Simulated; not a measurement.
# 5-layer 1T-MgBr2 (AA) in a perpendicular field, part 2 of 2

What dipole does a perpendicular field induce in the 5-layer 1T-MgBr2 (AA), and does the gap follow? A positive field points along +c.

Plane-wave DFT, PBE-D3(BJ), built-in PAW.

So far. Step 2 (Relaxing the slab): The lattice constant a goes from 3.880 to 3.820 Å.

### Step 3. Single point, field 0, start network

A sawtooth potential applies the field, turning back in the middle of the vacuum. With the dipole correction the typed value is the field outside the slab. The induced dipole is small, so the SCF threshold is tight.

The cell differs from the one that the last finished run ended in (c 81.381 → 46.174 Å).

Input file input.yaml:

```yaml
crystal:
  lattice:
    - [3.8203897352, 0.0, 0.0]
    - [-1.9101948676, 3.308554563, 0.0]
    - [0.0, 0.0, 46.1737625644]
  atoms:
    - { symbol: Br, position: [0.6666666667, 0.3333333333, 0.1949158895] }
    - { symbol: Mg, position: [0.0, 0.0, 0.227772417] }
    - { symbol: Br, position: [0.3333333333, 0.6666666667, 0.2605299436] }
    - { symbol: Br, position: [0.6666666667, 0.3333333333, 0.3312662943] }
    - { symbol: Mg, position: [0.0, 0.0, 0.3639963563] }
    - { symbol: Br, position: [0.3333333333, 0.6666666667, 0.396724042] }
    - { symbol: Br, position: [0.6666666667, 0.3333333333, 0.4672744223] }
    - { symbol: Mg, position: [0.0, 0.0, 0.5] }
    - { symbol: Br, position: [0.3333333333, 0.6666666667, 0.5327255777] }
    - { symbol: Br, position: [0.6666666667, 0.3333333333, 0.603275958] }
    - { symbol: Mg, position: [0.0, 0.0, 0.6360036437] }
    - { symbol: Br, position: [0.3333333333, 0.6666666667, 0.6687337057] }
    - { symbol: Br, position: [0.6666666667, 0.3333333333, 0.7394700564] }
    - { symbol: Mg, position: [0.0, 0.0, 0.772227583] }
    - { symbol: Br, position: [0.3333333333, 0.6666666667, 0.8050841105] }
kpoints:
  mp_grid: { grid: [12, 12, 1] }
  band_path:
    path: [[0, 0, 0], [0.5, 0, 0], [0.33333333, 0.33333333, 0], [0, 0, 0]]
    npoints: 16
hamiltonian:
  xc: pbe
  dispersion: d3bj
scf:
  occupations: { method: fermi_dirac, width: 0.02585 }
  convergence: { dr2_threshold: 1.0e-10 }
efield:
  axis: 3
  dipole_correction: true
  ramp_position: 0.97
  ramp_width: 0.06
  amplitude: 0
output:
  dos: { projected: true, e_range: [-6, 5] }
  write_potential: true
  write_density: true
  volumetric_format: npy
  elf: true
```

Run with:

```bash
$ dft run input.yaml --threads 4 --pin off --max-ram 16384MiB --backend cpu --events-out ev --progress --plain --runs-dir out
```

Numbers of over 12 decimals in the logs are rounded to 6 here.

Output:

```text
[...]
Crystal: 15 atoms, lattice volume = 583.635 Å³
Basis set: ecut = 420 eV, 11399 PW (Γ)
Bands: 75, of which v1, the nominal top of the filled ones, is band 60 counted from 1 (59 counted from 0)
Symmetry: 6 space group operations
k-points: 19 of 144 (time reversal used)
[...]
SCF iter   1: F=—  HF=-37476.967022 eV  |F-HF|=—  |Δ(HF+E_count)|=         —  Δρ=4.77e-4  dr2=2.70e-3  ethr=1.77e-3  p=0.000 e·Å  D=7.34e-14 V/Å  ΔV_dip=-0.00 eV  dr2_dipole=2.13e-8  V_vac-E_F(+/−)=4.99/4.99 eV  ⟨swp⟩=12.3  Hψ=8155  notcnv=0  defer=26
efield: sawtooth ramp at fractional position 0.9700 (set: `efield.ramp_position`, or a place that a band, a saddle search or an elastic batch's reference lends), width 0.0600; the density the first Hamiltonian is built on has a dipole p = 0.000 e·Å; the dipole correction subtracts the counter field D = 7.34e-14 V/Å, which shifts the + side's vacuum level by -0.00 eV against the − side's; the planar-averaged density in the ramp window peaks in size at 2.6e-6 e/Å³
[...]
SCF iter   2: F=—  HF=-37476.971015 eV  |F-HF|=—  |Δ(HF+E_count)|=   3.99e-3  Δρ=3.45e-4  dr2=1.12e-3  ethr=2.25e-6  p=-0.000 e·Å  D=-2.42e-5 V/Å  ΔV_dip=0.00 eV  dr2_dipole=1.27e-8  V_vac-E_F(+/−)=5.00/5.00 eV  ⟨swp⟩=3.2  Hψ=3456  notcnv=0  defer=176
[...]
SCF iter   9: F=-37476.971191 eV  HF=-37476.971191 eV  |F-HF|=1.24e-10  |Δ(HF+E_count)|=  1.67e-10  Δρ=6.65e-8  dr2=4.17e-11  ethr=1.00e-12  p=0.000 e·Å  D=7.73e-8 V/Å  ΔV_dip=-0.00 eV  dr2_dipole=1.99e-13  V_vac-E_F(+/−)=4.98/4.98 eV  ⟨swp⟩=15.5  Hψ=7614  notcnv=0
SCF 1 converged in 9 iterations: F = -37476.971191 eV  dr2 = 4.17e-11
[...]
NSCF: frozen V_eff on 49 k-points
efield: sawtooth ramp at fractional position 0.9700 (kept from the solve that this one continues, or follows in the run), width 0.0600; the density the first Hamiltonian is built on has a dipole p = 0.000 e·Å; the dipole correction subtracts the counter field D = 7.73e-8 V/Å, which shifts the + side's vacuum level by -0.00 eV against the − side's; the planar-averaged density in the ramp window peaks in size at 1.4e-6 e/Å³
WARN: The output density's exchange-correlation potential varies sharply where the density is thin. Do not read a vacuum level from v_tot or v_xc, or from such a field of the output density. On a cell that repeats whose density bears no net charge and no dipole along the vacuum's axis use v_es (v_loc + v_h of the components); under efield.dipole_correction with no amplitude use v_es + v_field, which holds any externa [...]
SCF converged after 9 iterations
Free energy (F): -37476.971191 eV
[...]
Internal energy: -37476.971191 eV  (E = F + TS)
E sigma→0 (E₀):  -37476.971191 eV
Fermi energy:    1.789875 eV
Dipole field:    D = -0.000000 V/Å  (p = -0.000001 e·Å, saw-weighted, corrected)
Work function:   Φ+ = 4.9790 eV   Φ− = 4.9790 eV
Levels:          The Fermi level and band energies are counted from a zero that moves with the ramp; work functions are not
[...]
--- Band table (eV; the first three rows and the last of 19) ---
  k-point 0: bands = [... 56 lower, -0.5600, -0.5528, -0.5528, -0.5053, 4.0123, 4.1837, 4.4518, 4.7627, ... 11 higher]
  k-point 1: bands = [... 56 lower, -0.6000, -0.5781, -0.5683, -0.4935, 4.3299, 4.4772, 4.7145, 4.9971, ... 11 higher]
  k-point 2: bands = [... 56 lower, -0.6627, -0.6425, -0.6270, -0.5509, 5.0160, 5.1031, 5.2516, 5.4352, ... 11 higher]
  k-point 18: bands = [... 56 lower, -1.0971, -1.0971, -0.9989, -0.9989, 5.4496, 5.5899, 5.7886, 5.9993, ... 11 higher]
```

The job ended after 74 s (4 threads of Arm Neoverse V1, shared host; peak memory 2.1 GiB; 4.9 min of CPU time).

Reading the cycles: dr2 is the Hartree energy of the density residual (eV), the measure of convergence; HF is the Harris–Foulkes estimate of the energy, which meets the free energy F at convergence.

Numbers from this step:

- dipole along the normal: -8.82e-7 e·Å
- gap along the path: 4.502 eV
- smallest direct gap along the path: 4.518 eV
- ionisation energy, upper face: 7.259 eV
- electron affinity, upper face: 2.757 eV
- gap, the smaller of path and mesh: 4.502 eV

Running mean over a fixed 2.7 Å (it still follows the layers) of the planar mean; the ramp of the sawtooth is left out. Electron's electrostatic potential energy less the Fermi level against z:

```csv
z (Å),electron's electrostatic potential energy less the Fermi level (eV)
4,4.98
5,4.98
6,4.95
7,4.27
8,-0.236
9,-3.78
10,-6.09
11,-6.08
12,-3.96
13,-0.683
14,0.448
15,-2.72
16,-6.15
17,-5.92
18,-5.17
19,-1.64
20,0.859
21,-1.93
22,-5.54
23,-5.89
24,-5.99
25,-2.40
26,0.660
27,-1.10
28,-4.47
29,-6.02
30,-6.20
31,-3.35
32,-0.122
33,-0.0465
34,-3.26
35,-6.18
36,-5.96
37,-4.53
38,-0.976
39,3.76
40,4.93
41,4.98
42,4.98
```

The density of states has structure finer than the step of the table below, so its rows give means over 0.5 eV, whole bins alone (the curve runs from -6 to 4.2 eV). Peaks (eV: height): -5.37: 26.1, -4.95: 29.3, -3.96: 21.0, -3.02: 42.4, -2.77: 51.0, 3.81: 19.6.

The density of states by energy, zero at the Fermi level of the run, which the smearing sets inside the gap; means over each step:

```csv
energy (eV),density of states (states/eV a cell)
-5.5,14.9
-5.0,15.3
-4.5,7.43
-4.0,14.3
-3.5,19.9
-3.0,30.1
-2.5,16.7
-2.0,0
-1.5,0
-1.0,0
-0.5,0
0.0,0
0.5,0
1.0,0
1.5,0
2.0,8.4e-4
2.5,0.276
3.0,1.76
3.5,8.83
```

Projected DOS per atom over height of the atomic layer and energy from the Fermi level. Layers: Br Mg Br Br Mg Br Br Mg Br Br Mg Br Br Mg Br from below.

Values in states/eV, 22 rows by 15 columns, each cell a mean:
```
0.22 0.99 0.22 0.22 0.94 0.22 0.22 0.94 0.22 0.22 0.94 0.22 0.22 0.99 0.22
0.23 0.99 0.22 0.23 1.03 0.23 0.23 1.04 0.23 0.23 1.03 0.23 0.22 0.99 0.23
0.07 0.31 0.07 0.06 0.30 0.06 0.07 0.30 0.07 0.06 0.30 0.06 0.07 0.31 0.07
0.02 0.05 0.01 0.01 0.05 0.01 0.01 0.04 0.01 0.01 0.05 0.01 0.01 0.05 0.02
0.00 0.00 0.00 0.00 0.00 0.00 0.00 0.00 0.00 0.00 0.00 0.00 0.00 0.00 0.00
0.00 0.00 0.00 0.00 0.00 0.00 0.00 0.00 0.00 0.00 0.00 0.00 0.00 0.00 0.00
0.00 0.00 0.00 0.00 0.00 0.00 0.00 0.00 0.00 0.00 0.00 0.00 0.00 0.00 0.00
0.00 0.00 0.00 0.00 0.00 0.00 0.00 0.00 0.00 0.00 0.00 0.00 0.00 0.00 0.00
0.00 0.00 0.00 0.00 0.00 0.00 0.00 0.00 0.00 0.00 0.00 0.00 0.00 0.00 0.00
0.00 0.00 0.00 0.00 0.00 0.00 0.00 0.00 0.00 0.00 0.00 0.00 0.00 0.00 0.00
0.00 0.00 0.00 0.00 0.00 0.00 0.00 0.00 0.00 0.00 0.00 0.00 0.00 0.00 0.00
0.00 0.00 0.00 0.00 0.00 0.00 0.00 0.00 0.00 0.00 0.00 0.00 0.00 0.00 0.00
0.00 0.00 0.00 0.00 0.00 0.00 0.00 0.00 0.00 0.00 0.00 0.00 0.00 0.00 0.00
0.01 0.00 0.01 0.02 0.00 0.02 0.03 0.00 0.03 0.02 0.00 0.02 0.01 0.00 0.01
1.59 0.00 1.68 1.80 0.00 1.76 1.80 0.00 1.80 1.76 0.00 1.80 1.68 0.00 1.59
3.40 0.01 3.27 2.98 0.01 3.03 2.99 0.01 2.99 3.03 0.01 2.98 3.27 0.01 3.40
2.07 0.02 1.84 1.99 0.02 1.99 1.95 0.02 1.95 1.99 0.02 1.99 1.84 0.02 2.07
1.54 0.02 1.50 1.54 0.03 1.52 1.55 0.02 1.55 1.52 0.03 1.54 1.50 0.02 1.54
0.69 0.02 0.73 0.78 0.02 0.78 0.79 0.02 0.79 0.78 0.02 0.78 0.73 0.02 0.69
1.26 0.05 1.30 1.22 0.06 1.23 1.20 0.05 1.20 1.23 0.06 1.22 1.30 0.05 1.26
1.43 0.58 1.60 1.55 0.53 1.54 1.56 0.54 1.56 1.54 0.53 1.55 1.60 0.58 1.43
0.26 0.14 0.32 0.37 0.18 0.38 0.38 0.18 0.38 0.38 0.18 0.37 0.32 0.14 0.26
```
Columns: height of the atomic layer (Å) from 9 to 37.2 (not evenly spaced); rows upwards: energy from the Fermi level (eV) from -5.96 to 4.21.

Electronic bands along the path, in eV, zero at the Fermi level of the run, which the smearing sets inside the gap:

```csv
point,band 57,band 58,band 59,band 60,band 61,band 62,band 63,band 64
Γ,-2.35,-2.34,-2.34,-2.30,2.22,2.39,2.66,2.97
halfway,-2.54,-2.53,-2.51,-2.47,3.61,3.68,3.77,3.85
M,-2.85,-2.80,-2.75,-2.72,3.05,3.06,3.09,3.14
halfway,-2.91,-2.85,-2.79,-2.77,3.64,3.65,3.67,3.70
K,-2.89,-2.89,-2.79,-2.79,3.66,3.80,4.00,4.21
halfway,-2.69,-2.59,-2.53,-2.51,4.05,4.07,4.10,4.13
Γ,-2.35,-2.34,-2.34,-2.30,2.22,2.39,2.66,2.97
```

Valence density in the ca plane at fractional y = 0.000, with atoms of Mg within 0.2 Å of it. It is the smooth field of the valence electrons, not physical close to the nuclei.

Ten steps, logarithmic in the rise over the least value, from '0' (0 e/Å³) to '9' (23 e/Å³), each cell a mean:
```
00000000000000000000001688400000000000004885
00000000000000000000000133100000000000001331
00000000000000000000111000011100000001110000
00000000000000000001111000111110000011111000
00000000000000000011221100112210000012211001
00000000000000000011211000112110000011211001
00000000000000000001111000111110000011111000
00000000000000000000000111000000000000000110
00000000000000000000000466200000000000002663
00000000000000000000001799500000000000005996
```
Columns run along c (16.0 Å, from fractional 0.04 to 0.38 of the cell), rows up along a (3.8 Å). Atoms in or near the plane, at fractional coordinates: Mg at (0.23, 0.00), Mg at (0.36, 0.00).

ELF in the ca plane at fractional y = 0.000, with atoms of Mg within 0.2 Å of it. It is the smooth field of the valence electrons, not physical close to the nuclei.

Values, 6 rows by 16 columns, each cell a mean:
```
0.00 0.00 0.00 0.00 0.00 0.00 0.03 0.12 0.21 0.22 0.11 0.03 0.01 0.10 0.15 0.31
0.00 0.00 0.00 0.00 0.00 0.04 0.30 0.57 0.24 0.22 0.57 0.24 0.10 0.51 0.39 0.11
0.00 0.00 0.00 0.00 0.00 0.12 0.58 0.78 0.42 0.39 0.78 0.45 0.21 0.76 0.61 0.23
0.00 0.00 0.00 0.00 0.00 0.10 0.53 0.76 0.40 0.37 0.75 0.41 0.19 0.73 0.58 0.22
0.00 0.00 0.00 0.00 0.00 0.02 0.18 0.42 0.17 0.16 0.42 0.15 0.06 0.37 0.26 0.12
0.00 0.00 0.00 0.00 0.00 0.00 0.02 0.06 0.24 0.25 0.06 0.02 0.01 0.05 0.16 0.33
```
Columns run along c (16.0 Å, from fractional 0.04 to 0.38 of the cell), rows up along a (3.8 Å). Atoms in or near the plane, at fractional coordinates: Mg at (0.23, 0.00), Mg at (0.36, 0.00).

Electrostatic potential energy in the ca plane at fractional y = 0.000, with atoms of Mg within 0.2 Å of it. With pseudopotentials it is smooth inside the atoms' cores, unlike the true potential.

Ten even steps from '0' (-38 eV) to '9' (7 eV), each cell a mean:
```
99999999999999999999986100378999999999873001
99999999999999999999987534689999999999986436
99999999999999999999998877889999999999988778
99999999999999999999889989988899999998889889
99999999999999999998889999988899999988889999
99999999999999999998889999988899999998889999
99999999999999999999998888889999999999988888
99999999999999999999998766789999999999987667
99999999999999999999987301578999999999874103
99999999999999999999986000278999999999872000
```
Columns run along c (16.0 Å, from fractional 0.04 to 0.38 of the cell; values clipped at the 3rd and 97th percentile), rows up along a (3.8 Å). Atoms in or near the plane, at fractional coordinates: Mg at (0.23, 0.00), Mg at (0.36, 0.00).

The gap is 4.50 eV, with the valence edge 7.26 eV and the conduction edge 2.76 eV under the upper vacuum level.

### Step 4. Atoms held, field 0.1 V/Å

Edit input.yaml of step 3 so:

```diff
@@ -37,5 +37,4 @@
   ramp_width: 0.06
-  amplitude: 0
+  amplitude: 0.1
 output:
-  dos: { projected: true, e_range: [-6, 5] }
   write_potential: true
@@ -43,2 +42 @@
   volumetric_format: npy
-  elf: true
```

Output:

```text
[...]
Crystal: 15 atoms, lattice volume = 583.635 Å³
Basis set: ecut = 420 eV, 11399 PW (Γ)
Bands: 75, of which v1, the nominal top of the filled ones, is band 60 counted from 1 (59 counted from 0)
Symmetry: 6 space group operations
k-points: 19 of 144 (time reversal used)
[...]
k-point 0: bands = [... 56 lower, -0.3904, -0.3617, -0.1722, -0.1722, 3.8050, 4.1870, 4.4882, 4.7925, ... 11 higher]
  k-point 1: bands = [... 56 lower, -0.4399, -0.4129, -0.2956, -0.1941, 4.1055, 4.4744, 4.7574, 5.0365, ... 11 higher]
  k-point 2: bands = [... 56 lower, -0.6076, -0.4853, -0.3545, -0.2657, 4.7413, 5.0626, 5.2995, 5.5122, ... 11 higher]
  k-point 18: bands = [... 56 lower, -1.0504, -1.0122, -0.7829, -0.7412, 5.2544, 5.5510, 5.7912, 6.0368, ... 11 higher]
[key lines of the parts left out:]
SCF converged after 11 iterations
Free energy (F): -37476.978764 eV
Fermi energy:    1.836909 eV
Dipole field:    D = 0.046958 V/Å  (p = 0.151456 e·Å, saw-weighted, corrected)
```

The job ended after 74 s (4 threads; peak memory 1.9 GiB).

The dipole is 0.151 e·Å, and the gap 3.977 eV.

### Step 5. Single point, field -0.1 V/Å

Edit input.yaml of step 4 so:

```diff
@@ -37,3 +37,3 @@
   ramp_width: 0.06
-  amplitude: 0.1
+  amplitude: -0.1
 output:
```

Output:

```text
[...]
Crystal: 15 atoms, lattice volume = 583.635 Å³
Basis set: ecut = 420 eV, 11399 PW (Γ)
Bands: 75, of which v1, the nominal top of the filled ones, is band 60 counted from 1 (59 counted from 0)
Symmetry: 6 space group operations
k-points: 19 of 144 (time reversal used)
[...]
k-point 0: bands = [... 56 lower, -0.3904, -0.3617, -0.1722, -0.1722, 3.8050, 4.1870, 4.4882, 4.7925, ... 11 higher]
  k-point 1: bands = [... 56 lower, -0.4399, -0.4129, -0.2956, -0.1941, 4.1055, 4.4744, 4.7574, 5.0365, ... 11 higher]
  k-point 2: bands = [... 56 lower, -0.6076, -0.4853, -0.3545, -0.2657, 4.7413, 5.0626, 5.2995, 5.5122, ... 11 higher]
  k-point 18: bands = [... 56 lower, -1.0504, -1.0122, -0.7829, -0.7412, 5.2544, 5.5510, 5.7912, 6.0368, ... 11 higher]
[key lines of the parts left out:]
SCF converged after 11 iterations
Free energy (F): -37476.978764 eV
Fermi energy:    1.836909 eV
Dipole field:    D = -0.046958 V/Å  (p = -0.151456 e·Å, saw-weighted, corrected)
```

Elapsed: 76 s, on 4 threads; peak memory 1.9 GiB.

The dipole is -0.151 e·Å, and the gap 3.977 eV.

### Step 6. Atoms held, field 0.2 V/Å

Edit input.yaml of step 5 so:

```diff
@@ -37,3 +37,3 @@
   ramp_width: 0.06
-  amplitude: -0.1
+  amplitude: 0.2
 output:
```

Output:

```text
[...]
Crystal: 15 atoms, lattice volume = 583.635 Å³
Basis set: ecut = 420 eV, 11399 PW (Γ)
Bands: 75, of which v1, the nominal top of the filled ones, is band 60 counted from 1 (59 counted from 0)
Symmetry: 6 space group operations
k-points: 19 of 144 (time reversal used)
[...]
k-point 0: bands = [... 56 lower, -0.1136, -0.0765, 0.2309, 0.2309, 3.4596, 4.0597, 4.5042, 4.7756, ... 11 higher]
  k-point 1: bands = [... 56 lower, -0.1682, -0.0807, 0.0562, 0.2072, 3.7471, 4.3333, 4.7717, 5.0462, ... 11 higher]
  k-point 2: bands = [... 56 lower, -0.3737, -0.2710, -0.0293, 0.1326, 4.3525, 4.8824, 5.2882, 5.3916, ... 11 higher]
  k-point 18: bands = [... 56 lower, -0.8880, -0.8133, -0.4442, -0.3656, 4.9226, 5.3878, 5.7904, 6.1948, ... 11 higher]
[key lines of the parts left out:]
SCF converged after 11 iterations
Free energy (F): -37477.001484 eV
Fermi energy:    1.865022 eV
Dipole field:    D = 0.093929 V/Å  (p = 0.302955 e·Å, saw-weighted, corrected)
```

The job ended after 76 s (4 threads; peak memory 1.9 GiB; 5 min of CPU time).

The dipole is 0.303 e·Å, and the gap 3.229 eV.

### Step 7. Single point, field 0.3 V/Å

Edit input.yaml of step 6 so:

```diff
@@ -37,3 +37,3 @@
   ramp_width: 0.06
-  amplitude: 0.2
+  amplitude: 0.3
 output:
```

Output:

```text
[...]
Crystal: 15 atoms, lattice volume = 583.635 Å³
Basis set: ecut = 420 eV, 11399 PW (Γ)
Bands: 75, of which v1, the nominal top of the filled ones, is band 60 counted from 1 (59 counted from 0)
Symmetry: 6 space group operations
k-points: 19 of 144 (time reversal used)
[...]
k-point 0: bands = [... 56 lower, 0.2545, 0.2577, 0.6383, 0.6383, 3.0744, 3.8628, 4.3163, 4.4401, ... 11 higher]
  k-point 1: bands = [... 56 lower, 0.1917, 0.2847, 0.4451, 0.6128, 3.3507, 4.1239, 4.4679, 4.6895, ... 11 higher]
  k-point 2: bands = [... 56 lower, -0.0528, 0.0392, 0.3291, 0.5352, 3.9297, 4.6185, 4.7798, 5.2377, ... 11 higher]
  k-point 18: bands = [... 56 lower, -0.7111, -0.5993, -0.0837, 0.0306, 4.5567, 5.1957, 5.7872, 6.1704, ... 11 higher]
[key lines of the parts left out:]
SCF converged after 11 iterations
Free energy (F): -37477.039357 eV
Fermi energy:    1.875548 eV
Dipole field:    D = 0.140920 V/Å  (p = 0.454520 e·Å, saw-weighted, corrected)
```

Elapsed: 79 s, on 4 threads; peak memory 1.9 GiB; 5.2 min of CPU time.

The dipole is 0.455 e·Å, and the gap 2.436 eV.

### Step 8. Response, atoms held

This step: plane-wave DFT, PBE-D3(BJ), built-in PAW; response to a field along the normal, atoms held.

The dipoles give the slope, and the difference of two potentials shows where the field is screened.

This step gave:

```
equivalent conductor thickness p/(ε₀AE) : 21.68 Å
distance between the outer atoms        : 28.17 Å
```

The dipole of the cell by applied field:

```csv
applied field (V/Å),dipole of the cell (e·Å)
-0.100,-0.151
0.000,-8.8e-7
0.100,0.151
0.200,0.303
0.300,0.455
```

The local field over applied field oscillates, so the rows of the table below give means over windows of 6.2 Å about each position, cut where the curve ends. Its maxima inside the range that stand out by 2 % of the span (Å: value): 13.7: 0.451, 19.9: 0.449, 26.3: 0.449, 32.5: 0.451. Its minima: 10.5: 0.219, 16.7: 0.219, 23.1: 0.219, 29.4: 0.219, 35.8: 0.219.

Local field over the applied field, running mean. From the potentials at -0.1 and 0.1 V/Å; running mean over 2.8 Å. The local field over applied field by z; means over each step:

```csv
z (Å),local field over applied field
7.14,0.680
13.34,0.315
19.54,0.314
25.74,0.313
31.94,0.314
38.14,0.568
```

The induced electron density oscillates, so the rows of the table below give means over windows of 3.17 Å about each position, cut where the curve ends. Its maxima inside the range that stand out by 2 % of the span (Å: e/Å³ per V/Å): 7.9: 0.00357, 11.1: 0.00228, 14.4: 0.00325, 17.5: 0.00218, 20.6: 0.00321, 23.7: 0.00227, 27.0: 0.00324, 29.9: 0.00223, 33.2: 0.00320, 36.2: 0.00232. Its minima: 10.0: -0.00232, 12.8: -0.00321, 16.3: -0.00223, 19.2: -0.00324, 22.5: -0.00227, 25.5: -0.00321, 28.9: -0.00224, 31.7: -0.00325, 35.1: -0.00228, 38.1: -0.00365.

Electrons, planar mean, per unit field. Induced electron density against z; means over each step:

```csv
z (Å),induced electron density (e/Å³ per V/Å)
5.63,2.1e-4
8.80,8.9e-4
11.97,-5.6e-4
15.14,5.5e-4
18.31,-5.6e-4
21.48,5.4e-4
24.65,-5.4e-4
27.82,5.6e-4
30.99,-5.5e-4
34.16,5.5e-4
37.33,-8.5e-4
40.50,-2.8e-4
```

The smaller of the gaps on the path and on the k-mesh, counted as 0 under 0.03 eV; in a wide-gap layer a fall can come from a state in the tilted vacuum. Table of gap by applied field:

```csv
applied field (V/Å),gap (eV)
-0.100,3.98
0.000,4.50
0.100,3.98
0.200,3.23
0.300,2.44
```

By hand: between -0.1 and 0.1 V/Å the dipole changes by 0.3029 e·Å, a slope of 1.515 e·Å²/V. A perfect conductor of thickness t has p = ε₀AEt, so t = 180.95 × 1.515 / 12.640 = 21.68 Å (e/ε₀ = 180.95 V·Å, A in Å²).

The induced dipole is that of a conductor 21.68 Å thick.

### Step 9. Summary of results

```
gap without field                          : 4.50 eV
ionisation energy, upper face              : 7.26 eV
electron affinity, upper face              : 2.76 eV
equivalent conductor thickness, atoms held : 21.7 Å
```

What this shows: The induced dipole equals that of a perfect conductor 21.68 Å thick, while the outer atoms lie 28.17 Å apart; an out-of-plane ε follows only once a thickness t is chosen, by 1 − 1/ε = 21.68 Å / t. The gap goes from 4.50 eV to 2.44 eV at 0.3 V/Å. In a field the lowest empty level of a wide-gap layer can be a state in the vacuum, whose place depends on the cell. With the field reversed the gap is 3.98 eV at -0.1 V/Å. Semilocal functionals give gaps that are too small, and excitons are not included. Atoms moved by up to 1.5 Å in the relaxation, so the end structure is to be read from its coordinates and not from the name. Spin-orbit coupling is left out.

[Logs are printed without paths, hosts, clocks, repeated set-up lines and the standing remarks that a program may print on its own settings, such as how far it seeks lower states.]

[Hosts, paths, dates, database ids (printed as entryN), source tags and the programs' standing remarks are cut or masked in the printed files.]

[Maps of the electrostatic potential energy from the program leave out the sawtooth potential of an applied field or a dipole correction, so their vacuum need not be flat; planar profiles and work functions include it.]
